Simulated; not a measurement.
**Simulated STM of Mg(0001)-(2x2)-Gd, hcp site**

What would an STM show on Mg(0001)-(2x2)-Gd, hcp site at several biases?

Program: an electronic-structure code. Level of theory: plane-wave DFT, PBE-D3(BJ), built-in PAW, in the first sound run; inputs show where later runs differ. Results are calculated unless marked as measured.

**1. Starting point**

The cell holds 17 atoms: 16 Mg and 1 Gd. Cell: a = 6.420 Å, b = 6.420 Å, c = 27.714 Å, α = 90.0°, β = 90.0°, γ = 60.0°. Vacuum lies along c.

**2. Relaxing the slab**

The structure is relaxed first, because levels and dipoles at a surface follow the positions of the outer atoms.

input.yaml reads:

```yaml
crystal:
  lattice:
    - [6.42, 0.0, 0.0]
    - [3.21, 5.5598830923, 0.0]
    - [0.0, 0.0, 27.7137742284]
  atoms:
    - { symbol: Mg, position: [0.33333333, 0.33333333, 0.3067066914] }
    - { symbol: Mg, position: [0.33333333, 0.83333333, 0.3067066914] }
    - { symbol: Mg, position: [0.83333333, 0.33333333, 0.3067066914] }
    - { symbol: Mg, position: [0.83333333, 0.83333333, 0.3067066914] }
    - { symbol: Mg, position: [0.0, 0.0, 0.4007581179] }
    - { symbol: Mg, position: [0.0, 0.5, 0.4007581179] }
    - { symbol: Mg, position: [0.5, 0.0, 0.4007581179] }
    - { symbol: Mg, position: [0.5, 0.5, 0.4007581179] }
    - { symbol: Mg, position: [0.33333333, 0.33333333, 0.4948095444] }
    - { symbol: Mg, position: [0.33333333, 0.83333333, 0.4948095444] }
    - { symbol: Mg, position: [0.83333333, 0.33333333, 0.4948095444] }
    - { symbol: Mg, position: [0.83333333, 0.83333333, 0.4948095444] }
    - { symbol: Mg, position: [0.0, 0.0, 0.5888609709] }
    - { symbol: Mg, position: [0.0, 0.5, 0.5888609709] }
    - { symbol: Mg, position: [0.5, 0.0, 0.5888609709] }
    - { symbol: Mg, position: [0.5, 0.5, 0.5888609709] }
    - { symbol: Gd, position: [0.3333333333, 0.3333333333, 0.6932933086], spin: 7.0 }
magnetization:
  spin_polarized: true
kpoints:
  mp_grid: { grid: [5, 5, 1] }
hamiltonian:
  xc: pbe
  dispersion: d3bj
scf:
  occupations: { method: fermi_dirac, width: 0.1 }
  convergence: { dr2_threshold: 1.0e-08 }
efield:
  axis: 3
  dipole_correction: true
  ramp_position: 0.97
  ramp_width: 0.06
relax:
  f_tol: 0.015
  max_steps: 90
  constraints: [{ sites: [0, 1, 2, 3, 4, 5, 6, 7] }]
output:
  write_potential: true
  write_density: true
  volumetric_format: npy
```

Run with:

```bash
$ dft run input.yaml --threads 4 --pin off --max-ram 12288MiB --backend cpu --events-out ev --progress --plain --runs-dir out
```

Numbers of over 12 decimals in the logs are rounded to 6 here.

What it wrote:

```text
Engine: dft, aarch64-unknown-linux-gnu
Pseudopotentials: kind: paw
Pseudopotential: Mg, paw, valence charge 10, recommended cutoff 420 eV (normal), Mg.paw
Pseudopotential: Gd, paw, valence charge 18, recommended cutoff 420 eV (normal), Gd.paw
Functional definition: PBE
  parameter kappa = 0.804
  parameter beta = 0.066725
  exchange = pbe_x(kappa = kappa, mu = beta*pi^2/3)
  correlation = pbe_c(beta = beta)
Crystal: 17 atoms, lattice volume = 989.228 Å³
Basis set: ecut = 420 eV, 19437 PW (Γ), exchange–correlation on 90×90×384 points (8 copies of the dense FFT grid, shifted against one another)
Bands: 111, of which v1, the nominal top of the filled ones, is band 89 counted from 1 (88 counted from 0)
Symmetry: 6 space group operations
k-points: 5 of 25 (time reversal used)
Non-local potential: Mg, projectors of the file, l = 0: 3, l = 1: 2, l = 2: 1
Non-local potential: Gd, projectors of the file, l = 0: 3, l = 1: 2, l = 2: 2, l = 3: 3
PAW form: soft (Blöchl's): semilocal exchange-correlation on the pseudo side does not see the compensation charge
PAW one-centre angular grid: Mg, 110 points (default); XC on 64 Gauss nodes
PAW one-centre angular grid: Gd, 590 points (default); XC on 64 Gauss nodes
Initial density: superposition of atomic densities (neutral atoms: chi_scale 0, normalization atom)
Starting moments: Σ|m| = 7 μB on 1 of 17 sites
Initial wavefunctions: pseudopotential atomic-orbital guess
Functional: x = pbe(κ = 0.804, μ = 0.219515), c = pbe(β = 0.066725)
SCF iter   1: F=—  HF=-40114.613287 eV  |F-HF|=—  |Δ(HF+E_count)|=         —  Δρ=6.54e-3 (↑6.54e-3 ↓6.15e-3)  dr2=2.49e1  dr2_m=6.76e-2  M=6.847 μB ∫|m|=6.892 μB  β_m=1.00  ethr=3.10e-3  p=0.000 e·Å  D=1.57e-7 V/Å  ΔV_dip=-0.00 eV  dr2_dipole=6.33e0  V_vac-E_F(+/−)=4.50/4.50 eV  ⟨swp⟩=13.8  Hψ=6564  notcnv=0
Mixer restart at iter 1: flushing history
efield: sawtooth ramp at fractional position 0.9700 (set: `efield.ramp_position`, or a place that a band, a saddle search or an elastic batch's reference lends), width 0.0600; the density the first Hamiltonian is built on has a dipole p = 0.000 e·Å; the dipole correction subtracts the counter field D = 1.57e-7 V/Å, which shifts the + side's vacuum level by -0.00 eV against the − side's; the planar-averaged density in the ramp window peaks in size at 5.2e-7 e/Å³
preconditioner: auto → LDOS  [metal: Δε(μ)=0.036 eV  Ē_g=4.472 eV  σ=0.100 eV  W_gap=0.09  n_scr=138 (ndim 8)  ℏωp=7.7 eV  f_vac=0.500  D(μ)=13.34/eV (n_scr^D=66)]
spin=Collinear: LDOS preconditioning applied to the charge; magnetization (m = ρ↑ − ρ↓) channel mixes plain (no charge-response kernel on spin).
SCF iter   2: F=—  HF=-40113.283963 eV  |F-HF|=—  |Δ(HF+E_count)|=    1.33e0  Δρ=4.56e-3 (↑4.56e-3 ↓3.93e-3)  dr2=7.12e0  dr2_m=1.22e-2  M=6.975 μB ∫|m|=7.010 μB  β_m=0.42  ethr=3.10e-3  p=0.206 e·Å  D=3.78e-2 V/Å  ΔV_dip=-1.05 eV  dr2_dipole=1.03e0  V_vac-E_F(+/−)=3.25/4.30 eV  ⟨swp⟩=3.1  Hψ=1834  notcnv=0  defer=1
density mixer auto → msr1: a metal under ldos (density of states about μ 1.58 of a free-electron gas's, 138 screened modes)
SCF iter   3: F=—  HF=-40112.905264 eV  |F-HF|=—  |Δ(HF+E_count)|=   3.79e-1  Δρ=3.79e-3 (↑3.79e-3 ↓3.02e-3)  dr2=1.23e0  dr2_m=7.49e-2  M=7.131 μB ∫|m|=7.188 μB  β_m=0.57  ethr=3.10e-3  p=0.353 e·Å  D=6.45e-2 V/Å  ΔV_dip=-1.79 eV  dr2_dipole=1.12e0  V_vac-E_F(+/−)=2.27/4.06 eV  ⟨swp⟩=4.6  Hψ=2073  notcnv=0  defer=1
SCF iter   4: F=—  HF=-40112.900928 eV  |F-HF|=—  |Δ(HF+E_count)|=   4.34e-3  Δρ=1.41e-3 (↑1.41e-3 ↓1.17e-3)  dr2=2.71e-1  dr2_m=2.76e-3  M=7.179 μB ∫|m|=7.236 μB  β_m=0.67  ethr=6.92e-4  p=0.222 e·Å  D=4.06e-2 V/Å  ΔV_dip=-1.12 eV  dr2_dipole=2.35e-2  V_vac-E_F(+/−)=2.75/3.87 eV  ⟨swp⟩=4.5  Hψ=1786  notcnv=0
SCF iter   5: F=—  HF=-40112.907416 eV  |F-HF|=—  |Δ(HF+E_count)|=   6.49e-3  Δρ=7.38e-4 (↑7.38e-4 ↓5.62e-4)  dr2=4.07e-2  dr2_m=1.19e-3  M=7.288 μB ∫|m|=7.356 μB  β_m=0.69  ethr=1.52e-4  p=0.208 e·Å  D=3.80e-2 V/Å  ΔV_dip=-1.05 eV  dr2_dipole=1.67e-4  V_vac-E_F(+/−)=2.76/3.81 eV  ⟨swp⟩=1.9  Hψ=1365  notcnv=0
SCF iter   6: F=—  HF=-40112.911330 eV  |F-HF|=—  |Δ(HF+E_count)|=   3.91e-3  Δρ=2.90e-4 (↑2.90e-4 ↓2.29e-4)  dr2=5.98e-3  dr2_m=3.03e-4  M=7.377 μB ∫|m|=7.454 μB  β_m=0.77  ethr=2.29e-5  p=0.197 e·Å  D=3.60e-2 V/Å  ΔV_dip=-1.00 eV  dr2_dipole=1.14e-3  V_vac-E_F(+/−)=2.76/3.76 eV  ⟨swp⟩=2.0  Hψ=1575  notcnv=0
SCF iter   7: F=—  HF=-40112.913800 eV  |F-HF|=—  |Δ(HF+E_count)|=   2.47e-3  Δρ=2.21e-4 (↑2.21e-4 ↓9.70e-5)  dr2=4.50e-3  dr2_m=1.09e-4  M=7.453 μB ∫|m|=7.537 μB  β_m=0.67  ethr=3.36e-6  p=0.196 e·Å  D=3.58e-2 V/Å  ΔV_dip=-0.99 eV  dr2_dipole=2.99e-3  V_vac-E_F(+/−)=2.75/3.74 eV  ⟨swp⟩=2.1  Hψ=1656  notcnv=0
SCF iter   8: F=—  HF=-40112.914177 eV  |F-HF|=—  |Δ(HF+E_count)|=   3.77e-4  Δρ=7.62e-5 (↑7.62e-5 ↓6.88e-5)  dr2=5.38e-3  dr2_m=7.67e-6  M=7.519 μB ∫|m|=7.611 μB  β_m=0.83  ethr=2.53e-6  p=0.197 e·Å  D=3.60e-2 V/Å  ΔV_dip=-1.00 eV  dr2_dipole=3.61e-3  V_vac-E_F(+/−)=2.73/3.73 eV  ⟨swp⟩=2.0  Hψ=1568  notcnv=0
SCF iter   9: F=—  HF=-40112.913929 eV  |F-HF|=—  |Δ(HF+E_count)|=   2.48e-4  Δρ=3.26e-5 (↑2.62e-5 ↓3.26e-5)  dr2=5.30e-5  dr2_m=2.02e-6  M=7.517 μB ∫|m|=7.609 μB  β_m=0.79  ethr=2.53e-6  p=0.189 e·Å  D=3.46e-2 V/Å  ΔV_dip=-0.96 eV  dr2_dipole=2.92e-5  V_vac-E_F(+/−)=2.77/3.73 eV  ⟨swp⟩=1.6  Hψ=1120  notcnv=0
SCF iter  10: F=—  HF=-40112.913925 eV  |F-HF|=—  |Δ(HF+E_count)|=   3.44e-6  Δρ=1.16e-5 (↑1.16e-5 ↓9.06e-6)  dr2=1.43e-5  dr2_m=5.95e-7  M=7.513 μB ∫|m|=7.605 μB  β_m=0.89  ethr=2.98e-8  p=0.190 e·Å  D=3.47e-2 V/Å  ΔV_dip=-0.96 eV  dr2_dipole=8.27e-6  V_vac-E_F(+/−)=2.76/3.73 eV  ⟨swp⟩=2.1  Hψ=1888  notcnv=0
SCF iter  11: F=—  HF=-40112.913932 eV  |F-HF|=—  |Δ(HF+E_count)|=   6.54e-6  Δρ=1.23e-5 (↑1.23e-5 ↓5.81e-6)  dr2=9.98e-6  dr2_m=3.67e-7  M=7.517 μB ∫|m|=7.608 μB  β_m=0.76  ethr=8.01e-9  p=0.190 e·Å  D=3.47e-2 V/Å  ΔV_dip=-0.96 eV  dr2_dipole=4.19e-6  V_vac-E_F(+/−)=2.77/3.73 eV  ⟨swp⟩=2.0  Hψ=1861  notcnv=0
SCF iter  12: F=—  HF=-40112.913934 eV  |F-HF|=—  |Δ(HF+E_count)|=   1.77e-6  Δρ=6.19e-6 (↑5.97e-6 ↓6.19e-6)  dr2=1.49e-6  dr2_m=2.16e-7  M=7.522 μB ∫|m|=7.614 μB  β_m=0.81  ethr=5.61e-9  p=0.190 e·Å  D=3.47e-2 V/Å  ΔV_dip=-0.96 eV  dr2_dipole=5.74e-7  V_vac-E_F(+/−)=2.77/3.73 eV  ⟨swp⟩=2.0  Hψ=1860  notcnv=0
SCF iter  13: F=—  HF=-40112.913937 eV  |F-HF|=—  |Δ(HF+E_count)|=   3.59e-6  Δρ=7.34e-6 (↑7.34e-6 ↓5.44e-6)  dr2=2.14e-6  dr2_m=2.48e-7  M=7.521 μB ∫|m|=7.613 μB  β_m=0.91  ethr=8.36e-10  p=0.190 e·Å  D=3.47e-2 V/Å  ΔV_dip=-0.96 eV  dr2_dipole=7.90e-7  V_vac-E_F(+/−)=2.77/3.73 eV  ⟨swp⟩=2.3  Hψ=1889  notcnv=0
[...]
SCF iter   6: F=—  HF=-40113.093831 eV  |F-HF|=—  |Δ(HF+E_count)|=   3.34e-7  Δρ=4.54e-6 (↑4.54e-6 ↓2.74e-6)  dr2=3.01e-7  dr2_m=1.06e-7  M=7.791 μB ∫|m|=7.884 μB  β_m=0.91  ethr=2.91e-9  p=0.228 e·Å  D=4.17e-2 V/Å  ΔV_dip=-1.16 eV  dr2_dipole=1.11e-7  V_vac-E_F(+/−)=2.55/3.71 eV  ⟨swp⟩=2.0  Hψ=1684  notcnv=0
SCF iter   7: F=—  HF=-40113.093831 eV  |F-HF|=—  |Δ(HF+E_count)|=   2.12e-7  Δρ=1.26e-6 (↑1.26e-6 ↓6.88e-7)  dr2=5.32e-7  dr2_m=3.11e-9  M=7.790 μB ∫|m|=7.883 μB  β_m=0.91  ethr=1.69e-10  p=0.228 e·Å  D=4.17e-2 V/Å  ΔV_dip=-1.16 eV  dr2_dipole=3.08e-7  V_vac-E_F(+/−)=2.55/3.71 eV  ⟨swp⟩=2.6  Hψ=1749  notcnv=0
SCF iter   8: F=—  HF=-40113.093831 eV  |F-HF|=—  |Δ(HF+E_count)|=   2.13e-8  Δρ=1.12e-6 (↑1.12e-6 ↓5.78e-7)  dr2=1.04e-7  dr2_m=1.03e-9  M=7.790 μB ∫|m|=7.883 μB  β_m=0.84  ethr=1.69e-10  p=0.228 e·Å  D=4.17e-2 V/Å  ΔV_dip=-1.16 eV  dr2_dipole=4.36e-8  V_vac-E_F(+/−)=2.55/3.71 eV  ⟨swp⟩=2.0  Hψ=1697  notcnv=0
SCF iter   9: F=—  HF=-40113.093831 eV  |F-HF|=—  |Δ(HF+E_count)|=   2.02e-9  Δρ=2.34e-7 (↑2.34e-7 ↓2.11e-7)  dr2=1.11e-8  dr2_m=7.54e-11  M=7.790 μB ∫|m|=7.883 μB  β_m=0.85  ethr=5.83e-11  p=0.228 e·Å  D=4.17e-2 V/Å  ΔV_dip=-1.16 eV  dr2_dipole=3.85e-9  V_vac-E_F(+/−)=2.55/3.71 eV  ⟨swp⟩=2.0  Hψ=1376  notcnv=0
SCF iter  10: F=—  HF=-40113.093831 eV  |F-HF|=—  |Δ(HF+E_count)|=  8.29e-10  Δρ=1.75e-7 (↑1.75e-7 ↓1.09e-7)  dr2=1.75e-9  dr2_m=6.11e-11  M=7.790 μB ∫|m|=7.883 μB  β_m=0.71  ethr=6.22e-12  p=0.228 e·Å  D=4.17e-2 V/Å  ΔV_dip=-1.16 eV  dr2_dipole=3.32e-10  V_vac-E_F(+/−)=2.55/3.71 eV  ⟨swp⟩=2.0  Hψ=1726  notcnv=0
SCF iter  11: F=-40113.093831 eV  HF=-40113.093831 eV  |F-HF|=1.68e-9  |Δ(HF+E_count)|=  1.09e-10  Δρ=1.67e-7 (↑8.22e-8 ↓1.67e-7)  dr2=1.42e-9  dr2_m=2.05e-11  M=7.790 μB ∫|m|=7.883 μB  ethr=1.00e-12  p=0.228 e·Å  D=4.17e-2 V/Å  ΔV_dip=-1.16 eV  dr2_dipole=3.12e-10  V_vac-E_F(+/−)=2.55/3.71 eV  ⟨swp⟩=5.2  Hψ=5343  notcnv=0
SCF 6 converged in 11 iterations: F = -40113.093831 eV  dr2 = 1.42e-9
relax step   6: F+E_penalty+E_count = -40113.09383128 eV  Δ(F+E_penalty+E_count) = -7.886e-4 eV  max|allowed force component| = 3.273e-3 eV/Å  Δτ_max = 0.0372 Å  (11 SCF iters, accepted)
NSCF: frozen V_eff on 5 k-points
the band table was solved once a step of the walk had ended and its energy, with any forces and stress, was formed, with the checks that follow a solve (4775 applications of the Hamiltonian). They found nothing against the state; the energy, forces and stress were not computed again (output.eigenvalues in the input reference)
WARN: The output density's exchange-correlation potential varies sharply where the density is thin. Do not read a vacuum level from v_tot or v_xc, or from such a field of the output density. On a cell that repeats whose density bears no net charge and no dipole along the vacuum's axis use v_es (v_loc + v_h of the components); under efield.dipole_correction with no amplitude use v_es + v_field, which holds any externa [...]
SCF converged after 11 iterations
Magnetization: 7.7902 μB (92.8951 up, 85.1049 down)
Absolute magnetization: 7.8834 μB (∫|ρ↑−ρ↓|, with the PAW one-centre terms)
Spin contamination: 0.2924 ħ² per cell (⟨S²⟩ above its minimum at these occupations)
Per-site moments (μB) at R_I (Å): [(0.00146486, 1.319268), (0.00581655, 1.319268), (0.00581655, 1.319268), (0.00581655, 1.319268), (0.0071698, 1.309800), (0.00298454, 1.299237), (0.00298454, 1.299237), (0.00298454, 1.299237), (0.00304536, 1.298748), (0.00611316, 1.279235), (0.00611316, 1.279235), (0.00611316, 1.279235), (-0.00371939, 1.342808), (0.025904, 1.279235), (0.025904, 1.279235), (0.025904, 1.279235), (6.986522, 1.320392)]
Free energy (F): -40113.093831 eV
Harris-Foulkes:  -40113.093831 eV  (|F-HF|=1.68e-9)
Internal energy: -40112.612408 eV  (E = F + TS)
E sigma→0 (E₀):  -40112.853119 eV
Entropy (-TS):   -0.481424 eV (-28.319 meV/atom)
Fermi energy:    0.769165 eV
Dipole field:    D = 0.041677 V/Å  (p = 0.227840 e·Å, saw-weighted, corrected)
Work function:   Φ+ = 2.5527 eV   Φ− = 3.7077 eV
Levels:          The Fermi level and band energies are counted from a zero that moves with the ramp; work functions are not
--- Per-component energies (eV) ---
  E_band       = -6754.637932
  E_kinetic    = 1581.782016
  E_local      = -153247.207316  (includes V_loc(G=0)·N_el)
  E_nonlocal   = 1839.602372
  E_hartree    = 72229.968465
  E_xc         = -675.514871
  E_vxc        = -823.136677  (∫ρ·V_xc dr)
  E_paw        = -11140.391688  (= ΣΔE_a)
  E_vpaw       = -571.618839  (= ΣTr[D̂ρ^β])
  E_aug_tail   = -0.000053  (compensation charges beyond the density's cutoff)
  E_efield     = 0.004748  (sawtooth field / dipole correction)
  E_vefield    = 5.998511  (∫n·V_field dr)
  E_ewald      = 49302.993009
  E_disp       = -3.849090  (pairwise vdW)
  E_smearing   = -0.481424  (= −TS)
  E_closure    = -0.000000  (closes the sum)
  Σ components = -40113.093831   (vs F -40113.093831, Δ=0.00e0)
--- Forces (eV/Å), atoms counted from 1 ---
  atom   1  Mg     0.00000000    -0.00000000     0.02308216
  atom   2  Mg    -0.01060413     0.00612229     0.03168560
  atom   3  Mg     0.00000000    -0.01224459     0.03168560
  atom   4  Mg     0.01060413     0.00612229     0.03168560
  atom   5  Mg    -0.00000000     0.00000000    -0.02429160
  atom   6  Mg    -0.01731736     0.00999818    -0.03002592
  atom   7  Mg    -0.00000000    -0.01999637    -0.03002592
  atom   8  Mg     0.01731736     0.00999818    -0.03002592
  atom   9  Mg     0.00000000     0.00000000    -0.00066447
  atom  10  Mg    -0.00078198     0.00045148     0.00026443
  atom  11  Mg     0.00000000    -0.00090296     0.00026443
  atom  12  Mg     0.00078198     0.00045148     0.00026443
  atom  13  Mg    -0.00000000     0.00000000    -0.00327332
  atom  14  Mg     0.00069370    -0.00040051    -0.00030275
  atom  15  Mg    -0.00000000     0.00080101    -0.00030275
  atom  16  Mg    -0.00069370    -0.00040051    -0.00030275
  atom  17  Gd     0.00000000    -0.00000000     0.00028470
  max |Σ_I F_I| component: 1.54e-6 eV/Å
--- Band table (eV; the first three rows and the last of 10) ---
  k-point 0 ↑: bands = [... 85 lower, -0.8663, -0.5994, -0.4911, -0.4911, -0.4025, -0.4025, -0.3516, 0.3345, ... 18 higher]
  k-point 1 ↑: bands = [... 85 lower, -0.9460, -0.6661, -0.1769, -0.1540, -0.0948, -0.0701, 0.3515, 0.5016, ... 18 higher]
  k-point 2 ↑: bands = [... 85 lower, -1.4841, -0.7006, -0.4389, -0.4046, -0.0854, 0.7097, 0.7812, 0.8150, ... 18 higher]
  k-point 4 ↓: bands = [... 85 lower, 0.9682, 0.9943, 1.0533, 1.0662, 1.0740, 1.0854, 1.0983, 1.1014, ... 18 higher]
--- Relaxed structure (6 steps of the walk, 6 accepted, 0 SCFs on fresh bases) ---
  F+E_penalty+E_count = -40113.09383128 eV   max|allowed force component| = 3.273e-3 eV/Å
  atoms:
    - { symbol: Mg, position: [0.333333, 0.333333, 0.306707] }
    - { symbol: Mg, position: [0.333333, 0.833333, 0.306707] }
    - { symbol: Mg, position: [0.833333, 0.333333, 0.306707] }
    - { symbol: Mg, position: [0.833333, 0.833333, 0.306707] }
    - { symbol: Mg, position: [7.619177786223648e-18, 7.61917778622365e-18, 0.4007581179] }
    - { symbol: Mg, position: [-5.551115123125783e-17, 0.500000, 0.4007581179] }
    - { symbol: Mg, position: [0.5, 7.61917778622365e-18, 0.4007581179] }
    - { symbol: Mg, position: [0.500000, 0.500000, 0.4007581179] }
    - { symbol: Mg, position: [0.333333, 0.333333, 0.492651] }
    - { symbol: Mg, position: [0.328808, 0.835596, 0.494437] }
    - { symbol: Mg, position: [0.835596, 0.328808, 0.494437] }
    - { symbol: Mg, position: [0.835596, 0.835596, 0.494437] }
    - { symbol: Mg, position: [7.619177786223648e-18, 7.61917778622365e-18, 0.603555] }
    - { symbol: Mg, position: [-0.00307383, 0.501537, 0.584039] }
    - { symbol: Mg, position: [0.501537, -0.00307383, 0.584039] }
    - { symbol: Mg, position: [0.501537, 0.501537, 0.584039] }
    - { symbol: Gd, position: [0.333333, 0.333333, 0.677770] }
```

The job ended after 3.9 min (4 threads of Arm Neoverse V2, shared host; peak memory 2.6 GiB).

Step by step:

```tsv
step	energy less that of the first step (eV)	largest force component (eV/Å)
1	0.0000	0.6053
2	-0.1058	0.4383
3	-0.1611	0.1200
4	-0.1779	0.0373
5	-0.1791	0.0239
6	-0.1799	0.0033
```

The run keeps the 6 symmetry operations that it works with, so distortions that break them were not tested.

The atoms that moved most (Å):

```tsv
atom	dx	dy	dz	length
Gd17	0.000	0.000	-0.430	0.430
Mg13	0.000	0.000	0.407	0.407
Mg16	0.015	0.009	-0.134	0.135
Mg14	-0.015	0.009	-0.134	0.135
Mg15	0.000	-0.017	-0.134	0.135
Mg9	0.000	0.000	-0.060	0.060
Mg12	0.022	0.013	-0.010	0.027
Mg11	0.000	-0.025	-0.010	0.027
```

The relaxed structure:

```cif
data_structure
_symmetry_space_group_name_H-M 'P 1'
_symmetry_Int_Tables_number 1
_cell_length_a 6.4200
_cell_length_b 6.4200
_cell_length_c 27.7138
_cell_angle_alpha 90.000
_cell_angle_beta 90.000
_cell_angle_gamma 60.000
_cell_volume 989.23
loop_
_atom_site_label
_atom_site_type_symbol
_atom_site_fract_x
_atom_site_fract_y
_atom_site_fract_z
_atom_site_occupancy
Mg1 Mg 0.33333 0.33333 0.30671 1
Mg2 Mg 0.33333 0.83333 0.30671 1
Mg3 Mg 0.83333 0.33333 0.30671 1
Mg4 Mg 0.83333 0.83333 0.30671 1
Mg5 Mg 0.00000 0.00000 0.40076 1
Mg6 Mg 0.00000 0.50000 0.40076 1
Mg7 Mg 0.50000 0.00000 0.40076 1
Mg8 Mg 0.50000 0.50000 0.40076 1
Mg9 Mg 0.33333 0.33333 0.49265 1
Mg10 Mg 0.32881 0.83560 0.49444 1
Mg11 Mg 0.83560 0.32881 0.49444 1
Mg12 Mg 0.83560 0.83560 0.49444 1
Mg13 Mg 0.00000 0.00000 0.60356 1
Mg14 Mg 0.99693 0.50154 0.58404 1
Mg15 Mg 0.50154 0.99693 0.58404 1
Mg16 Mg 0.50154 0.50154 0.58404 1
Gd17 Gd 0.33333 0.33333 0.67777 1
```

This step gave:

```
energy at zero smearing        : -40112.8531 eV
total moment                   : 7.790 μB
work function, upper face      : 2.553 eV
work function, lower face      : 3.708 eV
dipole along the normal        : 0.2278 e·Å
step between the vacuum levels : -1.155 eV
```

Site moment by atom:

```tsv
atom	site moment (μB)
Mg1	0.00
Mg2	0.01
Mg3	0.01
Mg4	0.01
Mg5	0.01
Mg6	0.00
Mg7	0.00
Mg8	0.00
Mg9	0.00
Mg10	0.01
Mg11	0.01
Mg12	0.01
Mg13	0.00
Mg14	0.03
Mg15	0.03
Mg16	0.03
Gd17	6.99
```

The relaxation took 6 steps and lowered the energy by 0.18 eV; the largest force on the free atoms ends at 0.0033 eV/Å.

The work function of the upper face is 2.55 eV.

[end of part 1 of 5]

[Logs are printed without paths, hosts, clocks, repeated set-up lines and the standing remarks that a program may print on its own settings, such as how far it seeks lower states.]

[Hosts, paths, dates, database ids (printed as entryN), source tags and the programs' standing remarks are cut or masked in the printed files.]
